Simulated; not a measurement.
# SnTeS monolayer, Janus: modes against uniaxial strain along the armchair direction, normal to a, with the width clamped

Wanted: the shifts of the zone-centre modes of SnTeS monolayer, Janus with strain.

Calculated with an electronic-structure code; DFT PBE, scalar-relativistic, plane waves, PAW; PAW set soft_1.

**1. The structure**

The cell holds 3 atoms: 1 Sn, 1 S and 1 Te. Cell: a = 3.800 Å, b = 3.800 Å, c = 30.000 Å, α = 90.0°, β = 90.0°, γ = 120.0°. Vacuum lies along c. The height across the vacuum is the one that the program set for its solve, not the one typed.

**2. A rough relaxation first**

The start is far from rest, so a relaxation with loose tolerances brings it close first. The program lengthens the typed cell of 20.0 Å along the normal to 30.0 Å, as its cut-off of the electrostatics needs, and moves no atom.

File input.yaml:

```yaml
crystal:
  lattice:
    - [3.8, 0.0, 0.0]
    - [-1.9, 3.2909, 0.0]
    - [0.0, 0.0, 20.0]
  atoms:
    - { symbol: Sn, position: [0.0, 0.0, 0.5] }
    - { symbol: S, position: [0.333333, 0.666667, 0.575] }
    - { symbol: Te, position: [0.666667, 0.333333, 0.42] }
  periodic: [true, true, false]
kpoints:
  mp_grid: { grid: [6, 6, 1] }
hamiltonian:
  xc: pbe
  pseudopotentials: { kind: paw, paw: { folder: soft_1 } }
scf:
  occupations: { method: gaussian, width: 0.1 }
output:
  forces: true
  stress: true
  eigenvalues: true
relax:
  adjacent_minimum: "off"
  f_tol: 0.05
  max_steps: 80
  cell: { stress_2d_tol: 0.02 }
```

Launch:

```sh
$ dft run input.yaml --threads 8 --pin off --max-ram 16384MiB --backend cpu --events-out ev --progress --plain --runs-dir out
```

Numbers of over 12 decimals in the logs are rounded to 6 here.

The program printed:

```text
[...]
F+E_penalty+E_count = -13906.84947493 eV   max|allowed force component| = 1.401e-3 eV/Å   (the final SCF, on the basis selected at the relaxed cell)
  cell:  # Å, volume = 393.6040 Å³
    - [3.892277, 0.0, 0]
    - [-1.946139, 3.370811, 0]
    - [0, 0, 30.0]
  atoms:
    - { symbol: Sn, position: [4.308082975672853e-18, 0, 0.337590] }
    - { symbol: S, position: [0.333333, 0.666667, 0.384896] }
    - { symbol: Te, position: [0.666667, 0.333333, 0.274181] }
[key lines of the parts left out:]
SCF converged after 7 iterations
Free energy (F): -13906.849475 eV
Fermi energy:    -5.199987 eV
P = ½ c Tr σ = 0.0047 N/m
```

Wall time 14 s (8 threads of Arm Neoverse N1, shared host); peak memory 0.8 GiB.

The steps of the relaxation:

| step | energy less that of the first step (eV) | largest force component (eV/Å) | volume (Å³) |
| --- | --- | --- | --- |
| 1 | 0.0000 | 2.7855 | 375.16 |
| 2 | -0.4354 | 0.6606 | 381.20 |
| 3 | -0.4672 | 0.2040 | 389.06 |
| 4 | -0.4708 | 0.1074 | 395.63 |
| 5 | -0.4721 | 0.0070 | 393.51 |
| 6 | -0.4721 | 0.0015 | 393.60 |
| 7* | -0.4725 | 0.0014 | 393.60 |

Relaxation steps marked * repeat the geometry before them on a plane-wave basis chosen anew for their cell, so energy and pressure can jump there.

The run keeps the 6 symmetry operations that it works with, so distortions that break them were not tested.

| cell as run | before | after | change |
| --- | --- | --- | --- |
| a (Å) | 3.800 | 3.892 | +2.4 % |
| b (Å) | 3.800 | 3.892 | +2.4 % |

The atoms that moved most (Å, along periodic axes as changes of fractional coordinates times the final cell, across vacuum about the mean position):

| atom | dx | dy | dz | length |
| --- | --- | --- | --- | --- |
| Te3 | 0.000 | 0.000 | -0.175 | 0.175 |
| Sn1 | 0.000 | 0.000 | 0.128 | 0.128 |
| S2 | 0.000 | 0.000 | 0.047 | 0.047 |

The relaxed structure:

```cif
data_structure
_symmetry_space_group_name_H-M 'P 1'
_symmetry_Int_Tables_number 1
_cell_length_a 3.8923
_cell_length_b 3.8923
_cell_length_c 30.0000
_cell_angle_alpha 90.000
_cell_angle_beta 90.000
_cell_angle_gamma 120.000
_cell_volume 393.60
loop_
_atom_site_label
_atom_site_type_symbol
_atom_site_fract_x
_atom_site_fract_y
_atom_site_fract_z
_atom_site_occupancy
Sn1 Sn 0.00000 0.00000 0.33759 1
S2 S 0.33333 0.66667 0.38490 1
Te3 Te 0.66667 0.33333 0.27418 1
```

This step gave:

| Quantity | Value |
| --- | --- |
| gap on the k-mesh | 0 eV |
| area per atom | 4.373 Å² |

The relaxation ends with a largest force component of 0.0014 eV/Å.

**3. Bringing the structure to rest**

Harmonic phonons are second derivatives at a point where the forces vanish, and they are wanted at zero stress, so atoms and cell are relaxed first.

input.yaml, the sections that differ from step 2:

```yaml
crystal:
  lattice:
    - [3.892277452, 0.0, 0.0]
    - [-1.946138726, 3.370811152, 0.0]
    - [0.0, 0.0, 30.0]
  atoms:
    - { symbol: Sn, position: [0.0, 0.0, 0.3375899744] }
    - { symbol: S, position: [0.3333333333, 0.6666666667, 0.3848959913] }
    - { symbol: Te, position: [0.6666666667, 0.3333333333, 0.2741807009] }
  periodic: [true, true, false]
kpoints:
  mp_grid: { grid: [12, 12, 1] }
relax:
  adjacent_minimum: "off"
  f_tol: 0.005
  max_steps: 80
  cell: { stress_2d_tol: 0.02 }
# hamiltonian, scf, output: as in step 2
```

The program printed:

```text
[...]
Crystal: 3 atoms, lattice volume = 393.604 Å³
Basis set: ecut = 420 eV, 7805 PW (Γ), exchange–correlation on 54×54×432 points (8 copies of the dense FFT grid, shifted against one another)
Bands: 22, of which v1, the nominal top of the filled ones, is band 18 counted from 1 (17 counted from 0)
Symmetry: 6 space group operations
[...]
° read free of the cell's end (the report's vacuum.weakly_bound_levels)
--- Relaxed structure (4 steps of the walk, 4 accepted, 1 SCFs on fresh bases) ---
[...]
cell:  # Å, volume = 394.3463 Å³
    - [3.895946, 1.3576070393730655e-19, 0]
    - [-1.947973, 3.373988, 0]
    - [0, 0, 30.0]
  atoms:
    - { symbol: Sn, position: [-1.7882233078314205e-19, 0, 0.337465] }
    - { symbol: S, position: [0.333333, 0.666667, 0.384835] }
    - { symbol: Te, position: [0.666667, 0.333333, 0.274367] }
[key lines of the parts left out:]
SCF converged after 7 iterations
Free energy (F): -13906.845131 eV
Fermi energy:    -5.218345 eV
P = ½ c Tr σ = 0.0016 N/m
```

Run time: 24 s. Hardware: 8 threads; peak memory 0.94 GiB; 2.9 min of CPU time.

Relaxation path:

| step | energy less that of the first step (eV) | largest force component (eV/Å) | volume (Å³) |
| --- | --- | --- | --- |
| 1 | 0.0000 | 0.0496 | 393.60 |
| 2 | -0.0002 | 0.0193 | 394.06 |
| 3 | -0.0002 | 0.0081 | 394.35 |
| 4 | -0.0002 | 0.0010 | 394.35 |
| 5* | -0.0002 | 0.0010 | 394.35 |

Relaxation steps marked * repeat the geometry before them on a plane-wave basis chosen anew for their cell, so energy and pressure can jump there.

Forces are held to the 6 operations that the run works with; a distortion that breaks them can't arise in this run.

| cell as run | before | after | change |
| --- | --- | --- | --- |
| a (Å) | 3.892 | 3.896 | +0.1 % |
| b (Å) | 3.892 | 3.896 | +0.1 % |

The relaxed structure:

```cif
data_structure
_symmetry_space_group_name_H-M 'P 1'
_symmetry_Int_Tables_number 1
_cell_length_a 3.8959
_cell_length_b 3.8959
_cell_length_c 30.0000
_cell_angle_alpha 90.000
_cell_angle_beta 90.000
_cell_angle_gamma 120.000
_cell_volume 394.35
loop_
_atom_site_label
_atom_site_type_symbol
_atom_site_fract_x
_atom_site_fract_y
_atom_site_fract_z
_atom_site_occupancy
Sn1 Sn 0.00000 0.00000 0.33746 1
S2 S 0.33333 0.66667 0.38483 1
Te3 Te 0.66667 0.33333 0.27437 1
```

This step gave:

| Property | Result |
| --- | --- |
| area per atom | 4.382 Å² |

**4. Tight relaxation**

Phonons need small forces and stress, so the relaxation is finished with tight tolerances on 12×12×1 k points.

File input.yaml:

```yaml
crystal:
  lattice:
    - [3.8959459231, 0.0, 0.0]
    - [-1.9479729616, 3.3739881412, 0.0]
    - [0.0, 0.0, 30.0]
  atoms:
    - { symbol: Sn, position: [0.0, 0.0, 0.3374645895] }
    - { symbol: S, position: [0.3333333333, 0.6666666667, 0.3848346107] }
    - { symbol: Te, position: [0.6666666667, 0.3333333333, 0.2743674664] }
  periodic: [true, true, false]
kpoints:
  mp_grid: { grid: [12, 12, 1] }
hamiltonian:
  xc: pbe
  pseudopotentials: { kind: paw, paw: { folder: soft_1 } }
scf:
  occupations: { method: methfessel_paxton, width: 0.2 }
output:
  forces: true
  stress: true
  eigenvalues: true
  write_density: true
  write_potential: true
  elf: true
  volumetric_format: npy
relax:
  adjacent_minimum: "off"
  f_tol: 0.001
  max_steps: 60
  cell: { stress_2d_tol: 0.002 }
```

The program printed:

```text
[...]
Crystal: 3 atoms, lattice volume = 394.346 Å³
Basis set: ecut = 420 eV, 7805 PW (Γ), exchange–correlation on 54×54×432 points (8 copies of the dense FFT grid, shifted against one another)
Bands: 22, of which v1, the nominal top of the filled ones, is band 18 counted from 1 (17 counted from 0)
Symmetry: 6 space group operations
[...]
° read free of the cell's end (the report's vacuum.weakly_bound_levels)
--- Relaxed structure (4 steps of the walk, 3 accepted, 1 SCFs on fresh bases) ---
[...]
cell:  # Å, volume = 394.1733 Å³
    - [3.895091, 2.8861146611288273e-11, 0]
    - [-1.947546, 3.373248, 0]
    - [0, 0, 30.0]
  atoms:
    - { symbol: Sn, position: [0, 0, 0.337484] }
    - { symbol: S, position: [0.333333, 0.666667, 0.384855] }
    - { symbol: Te, position: [0.666667, 0.333333, 0.274328] }
[key lines of the parts left out:]
SCF converged after 11 iterations
Free energy (F): -13906.842008 eV
Fermi energy:    -5.213771 eV
P = ½ c Tr σ = -0.0010 N/m
```

The job ended after 27 s (8 threads; peak memory 0.95 GiB; 3.3 min of CPU time).

Little changed from the start: no atom moved by 0.005 Å and no cell edge by 0.1 %.

This step gave:

```yaml
area_per_atom: 4.38 Å²
```

ELF in the ac plane at fractional y = 0.333, with atoms of Te within 0.2 Å of it. It is the smooth field of the valence electrons, not physical close to the nuclei.

Values, 24 rows by 14 columns, each cell a mean:
```
0.00 0.00 0.00 0.00 0.00 0.00 0.00 0.00 0.00 0.00 0.00 0.00 0.00 0.00
0.00 0.00 0.00 0.00 0.00 0.00 0.00 0.00 0.00 0.00 0.00 0.00 0.00 0.00
0.00 0.00 0.00 0.00 0.00 0.00 0.00 0.00 0.00 0.00 0.00 0.00 0.00 0.00
0.00 0.00 0.00 0.00 0.00 0.00 0.00 0.00 0.00 0.00 0.00 0.00 0.00 0.00
0.00 0.00 0.00 0.00 0.00 0.00 0.00 0.00 0.00 0.00 0.00 0.00 0.00 0.00
0.00 0.00 0.00 0.00 0.00 0.00 0.00 0.00 0.00 0.00 0.00 0.00 0.00 0.00
0.00 0.00 0.00 0.00 0.00 0.00 0.00 0.00 0.00 0.00 0.00 0.00 0.00 0.00
0.00 0.00 0.00 0.00 0.00 0.00 0.00 0.00 0.00 0.00 0.00 0.00 0.00 0.00
0.00 0.00 0.00 0.00 0.00 0.00 0.00 0.00 0.00 0.00 0.00 0.00 0.00 0.00
0.00 0.00 0.00 0.00 0.00 0.00 0.00 0.00 0.00 0.00 0.00 0.00 0.00 0.00
0.00 0.00 0.00 0.00 0.00 0.00 0.00 0.00 0.00 0.00 0.00 0.00 0.00 0.00
0.00 0.00 0.00 0.00 0.00 0.00 0.00 0.00 0.00 0.00 0.00 0.00 0.00 0.00
0.01 0.02 0.02 0.02 0.01 0.01 0.00 0.00 0.00 0.00 0.00 0.00 0.00 0.00
0.23 0.32 0.36 0.34 0.27 0.16 0.07 0.02 0.01 0.00 0.00 0.01 0.04 0.11
0.59 0.69 0.74 0.72 0.63 0.45 0.25 0.08 0.03 0.01 0.02 0.05 0.17 0.36
0.34 0.39 0.41 0.40 0.37 0.29 0.19 0.11 0.08 0.07 0.08 0.10 0.16 0.24
0.41 0.30 0.24 0.27 0.37 0.49 0.52 0.48 0.43 0.40 0.41 0.46 0.51 0.51
0.57 0.31 0.13 0.21 0.49 0.62 0.54 0.34 0.18 0.13 0.15 0.28 0.48 0.60
0.32 0.12 0.04 0.07 0.24 0.49 0.62 0.68 0.69 0.69 0.69 0.69 0.65 0.56
0.02 0.01 0.00 0.01 0.02 0.05 0.09 0.15 0.18 0.20 0.19 0.16 0.12 0.07
0.00 0.00 0.00 0.00 0.00 0.00 0.00 0.00 0.00 0.00 0.00 0.00 0.00 0.00
0.00 0.00 0.00 0.00 0.00 0.00 0.00 0.00 0.00 0.00 0.00 0.00 0.00 0.00
0.00 0.00 0.00 0.00 0.00 0.00 0.00 0.00 0.00 0.00 0.00 0.00 0.00 0.00
0.00 0.00 0.00 0.00 0.00 0.00 0.00 0.00 0.00 0.00 0.00 0.00 0.00 0.00
```
Columns run along a (3.9 Å), rows up along c (30.0 Å). Atoms in or near the plane, at fractional coordinates: Te at (0.67, 0.27).

Valence density in the ac plane at fractional y = 0.333, with atoms of Te within 0.2 Å of it. It is the smooth field of the valence electrons, not physical close to the nuclei.

Ten steps, logarithmic in the rise over the least value, from '0' (0 e/Å³) to '9' (10 e/Å³), each cell a mean:
```
00000000000000
00000000000000
00000000000000
00000000000000
00000000000000
00000000000000
00000000000000
00000000000000
00000000000000
00000000000000
00000000000000
00000000000000
00000000000000
00000000000000
22222110000001
22332211000111
22222234555432
21111347999753
00000012222211
00000000000000
00000000000000
00000000000000
00000000000000
00000000000000
```
Columns run along a (3.9 Å), rows up along c (30.0 Å). Atoms in or near the plane, at fractional coordinates: Te at (0.67, 0.27).

Electrostatic potential energy in the ac plane at fractional y = 0.333, with atoms of Te within 0.2 Å of it. With pseudopotentials it is smooth inside the atoms' cores, unlike the true potential.

Ten even steps from '0' (-13 eV) to '9' (0 eV), each cell a mean:
```
99999999999999
99999999999999
99999999999999
99999999999999
99999999999999
99999999999999
99999999999999
99999999999999
99999999999999
99999999999999
99999999999999
99999999999999
99999999999999
99999999999999
76566788999988
42123567788776
55455532222234
57886300254001
89998876555678
99999999999999
99999999999999
99999999999999
99999999999999
99999999999999
```
Columns run along a (3.9 Å; values clipped at the 3rd and 97th percentile), rows up along c (30.0 Å). Atoms in or near the plane, at fractional coordinates: Te at (0.67, 0.27).

The largest force component left is 0.21 meV/Å, within the tolerances set.

**5. Zone-centre response at rest**

Phonons follow from the second derivative of the energy, found here by linear response.

The modes at rest are the reference of the series.

input.yaml, the sections that differ from step 4:

```yaml
crystal:
  lattice:
    - [3.8950912418, 0.0, 0.0]
    - [-1.9475456209, 3.3732479654, 0.0]
    - [0.0, 0.0, 30.0]
  atoms:
    - { symbol: Sn, position: [0.0, 0.0, 0.3374835648] }
    - { symbol: S, position: [0.3333333333, 0.6666666667, 0.3848550529] }
    - { symbol: Te, position: [0.6666666667, 0.3333333333, 0.2743280489] }
  periodic: [true, true, false]
output:
  eigenvalues: true
phonons:
  method: dfpt
# kpoints, hamiltonian, scf: as in step 4
# relax: removed
```

The program printed:

```text
[...]
Crystal: 3 atoms, lattice volume = 394.173 Å³
Basis set: ecut = 420 eV, 7805 PW (Γ), exchange–correlation on 54×54×432 points (8 copies of the dense FFT grid, shifted against one another)
Bands: 22, of which v1, the nominal top of the filled ones, is band 18 counted from 1 (17 counted from 0)
Symmetry: 6 space group operations
k-points: 43 of 144 (irreducible under 2 space group operations, time reversal used)
[...]
SCF iter   1: F=—  HF=-13907.177712 eV  |F-HF|=—  |Δ(HF+E_count)|=         —  Δρ=1.37e-2  dr2=1.63e0  ethr=3.10e-3  ⟨swp⟩=14.3  Hψ=7767  notcnv=0
[...]
SCF iter  11: F=-13906.842008 eV  HF=-13906.842008 eV  |F-HF|=3.82e-10  |Δ(HF+E_count)|=   3.31e-9  S|Δr|=    0.00e0  Δρ=3.60e-8  dr2=4.05e-12  ethr=1.00e-12  ⟨swp⟩=14.8  Hψ=7616  notcnv=0
SCF 1 converged in 11 iterations: F = -13906.842008 eV  dr2 = 4.05e-12
[...]
DFPT response loops at Γ: preconditioner auto → none (partly filled bands, converged f_vac=0.758); β = 0.50; Broyden in place of MSR1
SCF converged after 11 iterations
[...]
Free energy (F): -13906.842008 eV
[...]
Internal energy: -13906.841255 eV  (E = F + TS)
E sigma→0 (E₀):  -13906.841820 eV
Entropy (-TS):   -0.000753 eV (-0.251 meV/atom)
Fermi energy:    -5.213771 eV
[...]
--- Band table (eV; the first three rows and the last of 43) ---
  k-point 0: bands = [... 14 lower, -7.0868, -7.0868, -4.9969, -4.9969, -4.7647, -2.2909, -1.5733, -1.5733]
  k-point 1: bands = [... 14 lower, -7.1856, -7.1057, -5.6191, -5.0794, -4.4060, -2.0465 (-2.0465°), -1.5838, -1.4212]
  k-point 2: bands = [... 14 lower, -7.4348, -7.0602, -6.6021, -5.2809, -4.0995, -2.2268, -1.0755, -1.0020]
  k-point 42: bands = [... 14 lower, -9.1383, -8.2495, -7.1454, -6.4290, -4.3902, -1.5244, -0.8286, -0.3795]
  ° read free of the cell's end (the report's vacuum.weakly_bound_levels)
--- Phonons (Γ-DFPT): 6 representative perturbations + reference, on 43 of 144 k-points (Σ response iterations 27) ---
  k mesh reduced under 2 symmetry operations, with k and −k counted as one. Each operation leaves every solved perturbation unchanged. A smaller set is not used because it would not reduce the number of displacements times k-points to solve
  ASR residual: 4.974e-5 → 0.000e0 eV/Å²; symmetrization residual: 1.481e-5 eV/Å²
  ASR residual per site (eV/Å²): 3.19e-5 4.97e-5 2.61e-5
  Γ frequencies (cm⁻¹): 0.00 0.00 0.00 83.95 83.95 136.01 158.83 158.83 284.59
  non-analytic LO–TO correction: not included (Born effective charges unavailable; polar crystals: no LO–TO splitting at Γ)
```

Run time: 89 s. Hardware: 8 threads; peak memory 1.9 GiB.

The column dr2 measures how far the density is from self-consistency, as an energy; F and HF (Harris–Foulkes) agree once it is small.

Numbers from this step:

* sum-rule residual before enforcement: 4.97e-5 eV/Å²
* point group: 3m
* highest optical mode at the zone centre (no LO-TO term): 284.6 cm⁻¹
* lowest optical zone-centre mode: 83.95 cm⁻¹

Patterns of degenerate modes are one choice out of their space. Modes at Γ, with each element's share of the kinetic energy:

| mode | frequency (cm⁻¹) | symmetry | Sn % | S % | Te % |
| --- | --- | --- | --- | --- | --- |
| 1 | 0.0 | acoustic | 43 | 12 | 46 |
| 2 | 0.0 | acoustic | 43 | 12 | 46 |
| 3 | 0.0 | acoustic | 43 | 12 | 46 |
| 4 | 84.0 | E | 38 | 8 | 54 |
| 5 | 84.0 | E | 38 | 8 | 54 |
| 6 | 136.0 | A1 | 36 | 10 | 54 |
| 7 | 158.8 | E | 20 | 80 | 0 |
| 8 | 158.8 | E | 20 | 80 | 0 |
| 9 | 284.6 | A1 | 21 | 79 | 0 |

Displacements in mode 5 (84.0 cm⁻¹), the largest set to 1:
```
Sn1 -0.86 -0.56  0.00
S2  -0.78 -0.51  0.00
Te3  1.00  0.65  0.00
```

Displacements in mode 8 (158.8 cm⁻¹), the largest set to 1:
```
Sn1  0.01 -0.26  0.00
S2  -0.02  1.00  0.00
Te3  0.00 -0.01  0.00
```

Before it was imposed, the acoustic sum rule was missed by 5.0e-5 eV/Å². Small misses are needed for a sound result but don't prove that mesh and cutoff are converged. The lowest optical mode is real, 84.0 cm⁻¹.

**6. A member of the series: uniaxial strain of +5 % along the armchair direction, normal to a, with the width clamped**

The cell takes a uniaxial strain of +5 % along the armchair direction, normal to a, with the width clamped. The cell is held, and the atoms relax in it.

input.yaml, the sections that differ from step 5:

```yaml
crystal:
  lattice:
    - [3.8950912418, 0.0, 0.0]
    - [-1.9475456209, 3.5419103639, 0.0]
    - [0.0, 0.0, 30.0]
  atoms:
    - { symbol: Sn, position: [-0.0041329864, -0.0082659728, 0.3371492935] }
    - { symbol: S, position: [0.3339884349, 0.6679768699, 0.3839183882] }
    - { symbol: Te, position: [0.6701445515, 0.3402891029, 0.275598985] }
  periodic: [true, true, false]
output:
  forces: true
  stress: true
  eigenvalues: true
relax:
  adjacent_minimum: "off"
  f_tol: 0.001
  max_steps: 60
# kpoints, hamiltonian, scf: as in step 5
# phonons: removed
```

The program printed:

```text
[...]
--- Relaxed structure (5 steps of the walk, 4 accepted, 0 SCFs on fresh bases) ---
  F+E_penalty+E_count = -13906.80859474 eV   max|allowed force component| = 5.047e-4 eV/Å
  cell:  # Å, volume = 413.8819 Å³
    - [3.8950912418, 0.0, 0.0]
    - [-1.9475456209, 3.5419103639, 0.0]
    - [0.0, 0.0, 30.0]
  atoms:
    - { symbol: Sn, position: [-0.00533857, -0.010677, 0.337097] }
    - { symbol: S, position: [0.334988, 0.669976, 0.383722] }
    - { symbol: Te, position: [0.670350, 0.340701, 0.275848] }
[key lines of the parts left out:]
SCF converged after 5 iterations
Free energy (F): -13906.808595 eV
Fermi energy:    -5.424957 eV
P = ½ c Tr σ = -1.2854 N/m
```

Elapsed: 44 s, on 8 threads; peak memory 1.1 GiB; 5.6 min of CPU time.

The steps of the relaxation:

| step | energy less that of the first step (eV) | largest force component (eV/Å) |
| --- | --- | --- |
| 1 | 0.0000 | 0.0484 |
| 2 | 0.0001 | 0.0872 |
| 3 | -0.0005 | 0.0203 |
| 4 | -0.0006 | 0.0041 |
| 5 | -0.0006 | 0.0005 |

Relaxation step 2 was tried and not accepted.

Forces are held to the 2 operations that the run works with; a distortion that breaks them can't arise in this run.

The relaxed structure:

```xyz
3
Lattice="3.8951 0.0000 0.0000 -1.9475 3.5419 0.0000 0.0000 0.0000 30.0000" Properties=species:S:1:pos:R:3
Sn    0.0000   -0.0378   10.1129
S     0.0000    2.3730   11.5117
Te    1.9475    1.2067    8.2754
```

This step gave:

- area per atom: 4.599 Å²

The largest force component left is 0.51 meV/Å.

(Continued in part 2 of 2.)

[Logs are printed without paths, hosts, clocks, repeated set-up lines and the standing remarks that a program may print on its own settings, such as how far it seeks lower states.]

[Hosts, paths, dates, database ids (printed as entryN), source tags and the programs' standing remarks are cut or masked in the printed files.]
